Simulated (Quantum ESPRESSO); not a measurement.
# 1T-PtSSe, 1 layer: a series in biaxial strain, part 4 of 9

Aim: how the results for 1T-PtSSe, 1 layer change with biaxial strain.

Quantum ESPRESSO 7.5; plane-wave DFT, PBE, GBRV ultrasoft pseudopotentials.

So far. Step 2 (Relaxing cell and ions of the reference):  The last row is no step: it is a fresh SCF in the final cell with a new plane-wave basis, +0 meV from the row before. Step 3 (Relaxing the ions, -4 %): The relaxation lowers the energy by 33 meV an atom.

### 6. Bands along a path, -4 %

Bands along a path place the edges.

File m0.bands.in:

```
&control
  prefix = 'm0.bands'
  outdir = './out'
  pseudo_dir = './pseudo'
  calculation = 'bands'
  tefield = .true.
  dipfield = .true.
/
&system
  ibrav = 0
  nat = 3
  ntyp = 3
  ecutwfc = 40
  ecutrho = 200
  occupations = 'smearing'
  smearing = 'fd'
  degauss = 0.002
  edir = 3
  emaxpos = 0.97
  eopreg = 0.04
  eamp = 0.0
  nbnd = 20
/
&electrons
  conv_thr = 1e-07
  mixing_beta = 0.4
  electron_maxstep = 120
  mixing_mode = 'plain'
/
ATOMIC_SPECIES
  Se  78.9710  se_pbe_v1.uspp.F.UPF
  Pt  195.0840  pt_pbe_v1.4.uspp.F.UPF
  S   32.0600  s_pbe_v1.4.uspp.F.UPF
CELL_PARAMETERS angstrom
  3.51168275904000 0.00000000000000 0.00000000000000
  -1.75584137952000 3.04120647936000 0.00000000000000
  0.00000000000000 0.00000000000000 17.12240764700000
ATOMIC_POSITIONS crystal
  Se  0.666666666700 0.333333333300 0.422517073700
  Pt  0.000000000000 0.000000000000 0.506237515400
  S   0.333333333300 0.666666666700 0.580985666900
K_POINTS crystal_b
4
  0.0000000000 0.0000000000 0.0000000000 12
  0.5000000000 0.0000000000 0.0000000000 12
  0.3333333333 0.3333333333 0.0000000000 12
  0.0000000000 0.0000000000 0.0000000000 1
```

The run is started by

```sh
cp -r out/m0.scf.save out/m0.bands.save
cp out/m0.scf.xml out/m0.bands.xml
OMP_NUM_THREADS=1 mpirun -n 4 pw.x -nk 4 -in m0.bands.in > m0.bands.out
```

The log of the run:

```text
[banner, memory and clock lines left out]
Program PWSCF v.7.5 starts

          URL

     Presently no symmetry can be used with electric field

     Atomic positions and unit cell read from directory:
     ./out/m0.bands.save/

     G-vector sticks info

     bravais-lattice index     =            0
     lattice parameter (alat)  =       6.6361  a.u.
     unit-cell volume          =    1234.0212 (a.u.)^3
     number of atoms/cell      =            3
     number of atomic types    =            3
     number of electrons       =        28.00
     number of Kohn-Sham states=           20
     kinetic-energy cutoff     =      40.0000  Ry
     charge density cutoff     =     200.0000  Ry
     Exchange-correlation=  SLA  PW   PBX  PBC
                           (   1   4   3   4   0   0   0)

     celldm(1)=   6.636119  celldm(2)=   0.000000  celldm(3)=   0.000000
     celldm(4)=   0.000000  celldm(5)=   0.000000  celldm(6)=   0.000000

     crystal axes: (cart. coord. in units of alat)
               a(1) = (   1.000000   0.000000   0.000000 )
               a(2) = (  -0.500000   0.866025   0.000000 )
               a(3) = (   0.000000   0.000000   4.875841 )

     reciprocal axes: (cart. coord. in units 2 pi/alat)
               b(1) = (  1.000000  0.577350 -0.000000 )
               b(2) = (  0.000000  1.154701  0.000000 )
               b(3) = (  0.000000 -0.000000  0.205093 )

     PseudoPot. # 1 for Se read from file:
     ./pseudo/se_pbe_v1.uspp.F.UPF
     Pseudo is Ultrasoft + core correction, Zval =  6.0
     Generated by new atomic code, or converted to UPF format
     Using radial grid of  877 points,  6 beta functions with:
                l(1) =   0
                l(2) =   0
                l(3) =   1
                l(4) =   1
                l(5) =   2
                l(6) =   2
     Q(r) pseudized with  8 coefficients,  rinner =    1.300   1.300   1.300
                                                       1.300   1.300

     PseudoPot. # 2 for Pt read from file:
     ./pseudo/pt_pbe_v1.4.uspp.F.UPF
     Pseudo is Ultrasoft + core correction, Zval = 16.0
     Generated by new atomic code, or converted to UPF format
     Using radial grid of  985 points,  6 beta functions with:
                l(1) =   0
                l(2) =   0
                l(3) =   1
                l(4) =   1
                l(5) =   2
                l(6) =   2
     Q(r) pseudized with  8 coefficients,  rinner =    1.300   1.300   1.300
                                                       1.300   1.300

     PseudoPot. # 3 for S  read from file:
     ./pseudo/s_pbe_v1.4.uspp.F.UPF
     Pseudo is Ultrasoft + core correction, Zval =  6.0
     Generated by new atomic code, or converted to UPF format
     Using radial grid of  907 points,  6 beta functions with:
                l(1) =   0
                l(2) =   0
                l(3) =   1
                l(4) =   1
                l(5) =   2
                l(6) =   2
     Q(r) pseudized with  8 coefficients,  rinner =    1.300   1.300   1.300
                                                       1.300   1.300

     atomic species   valence    mass     pseudopotential
     Se                6.00    78.97100     Se( 1.00)
     Pt               16.00   195.08400     Pt( 1.00)
     S                 6.00    32.06000     S ( 1.00)

     No symmetry found

   Cartesian axes

     site n.     atom                  positions (alat units)
         1        Se     tau(   1) = (   0.5000000   0.2886751   2.0601262  )
         2        Pt     tau(   2) = (   0.0000000   0.0000000   2.4683338  )
         3        S      tau(   3) = (  -0.0000000   0.5773503   2.8327939  )

     number of k points=    37  Fermi-Dirac smearing, width (Ry)=  0.0020
                       cart. coord. in units 2pi/alat
        k(    1) = (   0.0000000   0.0000000   0.0000000), wk =   0.0540541
        k(    2) = (   0.0416667   0.0240563   0.0000000), wk =   0.0540541
        k(    3) = (   0.0833333   0.0481125   0.0000000), wk =   0.0540541
        k(    4) = (   0.1250000   0.0721688   0.0000000), wk =   0.0540541
        k(    5) = (   0.1666667   0.0962250   0.0000000), wk =   0.0540541
        k(    6) = (   0.2083333   0.1202813   0.0000000), wk =   0.0540541
        k(    7) = (   0.2500000   0.1443376   0.0000000), wk =   0.0540541
        k(    8) = (   0.2916667   0.1683938   0.0000000), wk =   0.0540541
        k(    9) = (   0.3333333   0.1924501   0.0000000), wk =   0.0540541
        k(   10) = (   0.3750000   0.2165064   0.0000000), wk =   0.0540541
        k(   11) = (   0.4166667   0.2405626   0.0000000), wk =   0.0540541
        k(   12) = (   0.4583333   0.2646189   0.0000000), wk =   0.0540541
        k(   13) = (   0.5000000   0.2886751   0.0000000), wk =   0.0540541
        k(   14) = (   0.4861111   0.3127314   0.0000000), wk =   0.0540541
        k(   15) = (   0.4722222   0.3367877   0.0000000), wk =   0.0540541
        k(   16) = (   0.4583333   0.3608439   0.0000000), wk =   0.0540541
        k(   17) = (   0.4444444   0.3849002   0.0000000), wk =   0.0540541
        k(   18) = (   0.4305556   0.4089564   0.0000000), wk =   0.0540541
        k(   19) = (   0.4166667   0.4330127   0.0000000), wk =   0.0540541
        k(   20) = (   0.4027778   0.4570690   0.0000000), wk =   0.0540541
        k(   21) = (   0.3888889   0.4811252   0.0000000), wk =   0.0540541
        k(   22) = (   0.3750000   0.5051815   0.0000000), wk =   0.0540541
        k(   23) = (   0.3611111   0.5292377   0.0000000), wk =   0.0540541
        k(   24) = (   0.3472222   0.5532940   0.0000000), wk =   0.0540541
        k(   25) = (   0.3333333   0.5773503   0.0000000), wk =   0.0540541
        k(   26) = (   0.3055556   0.5292377   0.0000000), wk =   0.0540541
        k(   27) = (   0.2777778   0.4811252   0.0000000), wk =   0.0540541
        k(   28) = (   0.2500000   0.4330127   0.0000000), wk =   0.0540541
        k(   29) = (   0.2222222   0.3849002   0.0000000), wk =   0.0540541
        k(   30) = (   0.1944444   0.3367877   0.0000000), wk =   0.0540541
        k(   31) = (   0.1666667   0.2886751   0.0000000), wk =   0.0540541
        k(   32) = (   0.1388889   0.2405626   0.0000000), wk =   0.0540541
        k(   33) = (   0.1111111   0.1924501   0.0000000), wk =   0.0540541
        k(   34) = (   0.0833333   0.1443376   0.0000000), wk =   0.0540541
        k(   35) = (   0.0555556   0.0962250   0.0000000), wk =   0.0540541
        k(   36) = (   0.0277778   0.0481125   0.0000000), wk =   0.0540541
        k(   37) = (   0.0000000   0.0000000   0.0000000), wk =   0.0540541

     Dense  grid:    58783 G-vectors     FFT dimensions: (  30,  30, 150)

[...]
-53.7139 -53.6838 -53.6772 -14.5695 -13.1916  -6.2854  -5.8734  -5.8298
    -4.7172  -4.0078  -3.0301  -1.4946  -0.9728  -0.8256   0.7597   1.8930
     4.7104   5.4297   5.8552   5.9676

          k = 0.2500 0.1443 0.0000 (  5276 PWs)   bands (ev):

   -53.7135 -53.6868 -53.6779 -14.3657 -13.1838  -6.2914  -5.8156  -5.6594
    -5.0734  -3.9923  -3.1429  -1.6279  -1.1326  -0.9761   0.7554   1.8580
     4.9673   5.3599   5.8915   6.2329

          k = 0.2917 0.1684 0.0000 (  5268 PWs)   bands (ev):

   -53.7130 -53.6900 -53.6787 -14.1492 -13.1728  -6.3316  -5.7768  -5.6541
    -5.1968  -3.9199  -3.2109  -1.9457  -1.2778  -1.1877   0.9305   1.8623
     4.8524   5.4585   6.1516   6.5082

          k = 0.3333 0.1925 0.0000 (  5254 PWs)   bands (ev):

   -53.7126 -53.6928 -53.6794 -13.9366 -13.1554  -6.5068  -5.7592  -5.7430
    -5.0367  -3.7867  -3.2379  -2.3355  -1.4460  -1.4387   1.1901   1.8916
     4.5467   5.7968   6.2934   6.6272

          k = 0.3750 0.2165 0.0000 (  5262 PWs)   bands (ev):

   -53.7122 -53.6953 -53.6800 -13.7500 -13.1267  -6.7984  -5.7582  -5.6797
    -4.8642  -3.5995  -3.2265  -2.6864  -1.7333  -1.6480   1.4606   1.9303
     4.3125   5.9070   6.3598   6.9055

          k = 0.4167 0.2406 0.0000 (  5250 PWs)   bands (ev):

   -53.7120 -53.6972 -53.6805 -13.6127 -13.0847  -7.0757  -5.7653  -5.5261
    -4.7784  -3.3739  -3.2239  -2.8682  -2.0300  -1.9078   1.6888   1.9659
     4.1767   5.7039   6.7101   7.1893

          k = 0.4583 0.2646 0.0000 (  5256 PWs)   bands (ev):

   -53.7118 -53.6984 -53.6808 -13.5353 -13.0416  -7.2654  -5.7729  -5.3445
    -4.8117  -3.2994  -3.1409  -2.7669  -2.3051  -2.1996   1.8381   1.9903
     4.1224   5.5432   6.9202   7.5207

          k = 0.5000 0.2887 0.0000 (  5266 PWs)   bands (ev):

   -53.7117 -53.6989 -53.6809 -13.5115 -13.0227  -7.3325  -5.7760  -5.2389
    -4.8718  -3.3375  -3.0096  -2.5755  -2.4504  -2.4378   1.8894   1.9989
     4.1113   5.4853   6.9552   7.8248

          k = 0.4861 0.3127 0.0000 (  5260 PWs)   bands (ev):

   -53.7117 -53.6988 -53.6810 -13.5076 -13.0230  -7.3234  -5.7862  -5.2335
    -4.8618  -3.3793  -3.0082  -2.6522  -2.5264  -2.2642   1.8778   1.9628
     4.1404   5.5355   6.9780   7.8366

          k = 0.4722 0.3368 0.0000 (  5258 PWs)   bands (ev):

   -53.7117 -53.6986 -53.6814 -13.4961 -13.0238  -7.2963  -5.8142  -5.2188
    -4.8337  -3.4943  -3.0237  -2.7950  -2.4830  -2.0910   1.8067   1.9012
     4.2241   5.6753   7.0473   7.8712

          k = 0.4583 0.3608 0.0000 (  5266 PWs)   bands (ev):

   -53.7117 -53.6983 -53.6819 -13.4775 -13.0250  -7.2512  -5.8541  -5.1981
    -4.7932  -3.6664  -3.0853  -2.8785  -2.4091  -1.9371   1.6492   1.8654
     4.3530   5.8772   7.1663   7.9170

          k = 0.4444 0.3849 0.0000 (  5280 PWs)   bands (ev):

   -53.7116 -53.6980 -53.6827 -13.4528 -13.0265  -7.1888  -5.8993  -5.1765
    -4.7485  -3.8744  -3.1721  -2.9173  -2.3190  -1.8066   1.4605   1.8272
     4.5145   6.1097   7.3365   7.8850

          k = 0.4306 0.4090 0.0000 (  5276 PWs)   bands (ev):

   -53.7116 -53.6975 -53.6836 -13.4233 -13.0279  -7.1097  -5.9446  -5.1623
    -4.7103  -4.0872  -3.2538  -2.9459  -2.2222  -1.7009   1.2708   1.7797
     4.6935   6.3469   7.5514   7.7587

          k = 0.4167 0.4330 0.0000 (  5272 PWs)   bands (ev):

   -53.7115 -53.6969 -53.6847 -13.3907 -13.0289  -7.0148  -5.9864  -5.1740
    -4.6931  -4.2616  -3.3257  -2.9744  -2.1259  -1.6198   1.0996   1.7220
     4.8729   6.5757   7.6143   7.7907

          k = 0.4028 0.4571 0.0000 (  5278 PWs)   bands (ev):

   -53.7115 -53.6962 -53.6858 -13.3574 -13.0289  -6.9053  -6.0220  -5.2439
    -4.7010  -4.3537  -3.3902  -3.0041  -2.0360  -1.5624   0.9609   1.6547
     5.0353   6.7935   7.4898   8.0283

          k = 0.3889 0.4811 0.0000 (  5272 PWs)   bands (ev):

   -53.7114 -53.6955 -53.6870 -13.3258 -13.0274  -6.7829  -6.0501  -5.3895
    -4.7013  -4.3741  -3.4499  -3.0342  -1.9564  -1.5271   0.8630   1.5802
     5.1656   7.0019   7.4047   8.2504

          k = 0.3750 0.5052 0.0000 (  5270 PWs)   bands (ev):

   -53.7114 -53.6946 -53.6883 -13.2986 -13.0242  -6.6498  -6.0700  -5.5824
    -4.6759  -4.3663  -3.5058  -3.0633  -1.8888  -1.5117   0.8080   1.5030
     5.2556   7.1998   7.3672   8.4527

          k = 0.3611 0.5292 0.0000 (  5274 PWs)   bands (ev):

   -53.7113 -53.6937 -53.6895 -13.2781 -13.0195  -6.5094  -6.0821  -5.7849
    -4.6373  -4.3536  -3.5552  -3.0895  -1.8334  -1.5131   0.7901   1.4306
     5.3066   7.3746   7.3774   8.6141

          k = 0.3472 0.5533 0.0000 (  5262 PWs)   bands (ev):

   -53.7113 -53.6928 -53.6907 -13.2656 -13.0147  -6.3700  -6.0916  -5.9648
    -4.6024  -4.3446  -3.5920  -3.1093  -1.7916  -1.5253   0.7949   1.3754
     5.3280   7.4175   7.5017   8.5037

          k = 0.3333 0.5774 0.0000 (  5271 PWs)   bands (ev):

   -53.7113 -53.6918 -53.6917 -13.2615 -13.0125  -6.2819  -6.1219  -6.0403
    -4.5875  -4.3415  -3.6065  -3.1174  -1.7734  -1.5346   0.8012   1.3537
     5.3325   7.4642   7.5255   8.4214

          k = 0.3056 0.5292 0.0000 (  5265 PWs)   bands (ev):

   -53.7113 -53.6935 -53.6897 -13.2782 -13.0260  -6.4650  -6.0526  -5.8562
    -4.6533  -4.3621  -3.5364  -3.0717  -1.8653  -1.4730   0.7631   1.4381
     5.3329   7.1447   7.6602   8.5251

          k = 0.2778 0.4811 0.0000 (  5261 PWs)   bands (ev):

   -53.7115 -53.6944 -53.6875 -13.3362 -13.0668  -6.5786  -6.0148  -5.5901
    -4.7994  -4.4457  -3.3354  -2.9217  -2.0698  -1.3361   0.6935   1.5988
     5.3634   6.7189   7.7182   8.0136

          k = 0.2500 0.4330 0.0000 (  5267 PWs)   bands (ev):

   -53.7117 -53.6944 -53.6854 -13.4588 -13.1133  -6.5477  -5.9986  -5.3963
    -4.9200  -4.5766  -3.0466  -2.7539  -2.2175  -1.1850   0.6531   1.7000
     5.4450   6.3850   7.2061   7.9729

          k = 0.2222 0.3849 0.0000 (  5277 PWs)   bands (ev):

   -53.7121 -53.6934 -53.6834 -13.6531 -13.1455  -6.3943  -6.0259  -5.3395
    -4.9293  -4.6994  -2.8450  -2.6691  -2.0438  -1.0495   0.6666   1.6702
     5.5746   6.1334   6.6765   7.5809

          k = 0.1944 0.3368 0.0000 (  5265 PWs)   bands (ev):

   -53.7125 -53.6914 -53.6815 -13.8954 -13.1650  -6.1855  -6.0796  -5.4080
    -4.8724  -4.7313  -2.9892  -2.2768  -1.7149  -0.9462   0.7540   1.5135
     5.6453   5.9330   6.2907   7.0795

          k = 0.1667 0.2887 0.0000 (  5269 PWs)   bands (ev):

   -53.7130 -53.6887 -53.6798 -14.1562 -13.1776  -6.1811  -5.9635  -5.5501
    -4.7893  -4.6304  -3.0740  -1.8650  -1.4213  -0.8784   0.9309   1.3022
     5.3361   5.9628   6.0987   6.6122

          k = 0.1389 0.2406 0.0000 (  5267 PWs)   bands (ev):

   -53.7136 -53.6856 -53.6783 -14.4109 -13.1868  -6.2308  -5.8983  -5.7242
    -4.5882  -4.4677  -3.0642  -1.5522  -1.1802  -0.8343   1.0620   1.2728
     4.9567   5.6704   6.1698   6.3622

          k = 0.1111 0.1925 0.0000 (  5287 PWs)   bands (ev):

   -53.7141 -53.6824 -53.6771 -14.6406 -13.1944  -6.2539  -5.9641  -5.8757
    -4.3159  -4.2778  -2.9569  -1.4798  -0.9436  -0.7925   1.0714   1.5785
     4.6137   5.3849   5.7938   6.5944

          k = 0.0833 0.1443 0.0000 (  5299 PWs)   bands (ev):

   -53.7145 -53.6794 -53.6761 -14.8317 -13.2009  -6.2663  -6.0856  -5.9728
    -4.1107  -4.0605  -2.7622  -1.5533  -0.8332  -0.7335   1.3057   1.8890
     4.3199   5.1417   5.4501   6.3402

          k = 0.0556 0.0962 0.0000 (  5313 PWs)   bands (ev):

   -53.7149 -53.6770 -53.6755 -14.9746 -13.2062  -6.3194  -6.1317  -6.0465
    -3.9550  -3.9101  -2.5477  -1.6430  -0.7943  -0.7177   1.7192   2.1300
     4.0798   4.9544   5.1625   5.8487

          k = 0.0278 0.0481 0.0000 (  5307 PWs)   bands (ev):

   -53.7151 -53.6754 -53.6750 -15.0627 -13.2097  -6.3852  -6.1198  -6.0942
    -3.8499  -3.8348  -2.4170  -1.6737  -0.7616  -0.7351   2.1341   2.2739
     3.9105   4.8293   4.9676   5.4324

          k = 0.0000 0.0000 0.0000 (  5309 PWs)   bands (ev):

   -53.7152 -53.6749 -53.6749 -15.0925 -13.2109  -6.4108  -6.1107  -6.1107
    -3.8125  -3.8125  -2.3844  -1.6692  -0.7455  -0.7455   2.3200   2.3200
     3.8471   4.7806   4.8977   5.2585

     XML data file, pseudopotentials, collected wavefunctions

                                        0.00s GPU  (     568 calls)
[key lines of the parts left out:]
Dipole field         -0.0008 Ry au,
```

Run time: 51 s. Hardware: 4 MPI ranks of Arm Neoverse N1, shared host; peak memory 0.3 GiB.

Numbers from this step:

```
valence top, on the run's zero       : -0.7136 eV
conduction bottom, on the run's zero : 0.6531 eV
gap by band count                    : 1.367 eV
```

Band numbers count within the set of bands kept for display. Electronic bands along the path, in eV, zero at the highest filled level of the SCF mesh; v1 is the highest filled band, c1 the lowest empty one:

```tsv
point	v4	v3	v2	v1	c1	c2	c3	c4
Γ	-1.66	-0.95	-0.03	-0.03	3.04	3.04	4.57	5.50
halfway	-2.42	-0.91	-0.41	-0.26	1.48	2.58	5.69	6.08
M	-2.29	-1.85	-1.73	-1.72	2.61	2.72	4.83	6.21
halfway	-2.61	-2.25	-1.41	-0.90	1.82	2.44	5.59	7.30
K	-2.89	-2.40	-1.05	-0.81	1.52	2.07	6.05	8.18
halfway	-2.35	-1.14	-0.70	-0.16	1.65	2.02	6.06	6.68
Γ	-1.66	-0.95	-0.03	-0.03	3.04	3.04	4.57	5.50
```

Along this path the valence top lies between Γ and M and the conduction bottom between K and Γ.

(Part 4 of 9 ends here.)

[Logs are printed without paths, hosts, clocks, repeated set-up lines and the standing remarks that a program may print on its own settings, such as how far it seeks lower states.]

[Hosts, paths, dates, database ids (printed as entryN), source tags and the programs' standing remarks are cut or masked in the printed files.]

[Maps of the electrostatic potential energy from the unnamed code leave out the sawtooth potential of an applied field or a dipole correction, so their vacuum need not be flat; planar profiles and work functions include it.]
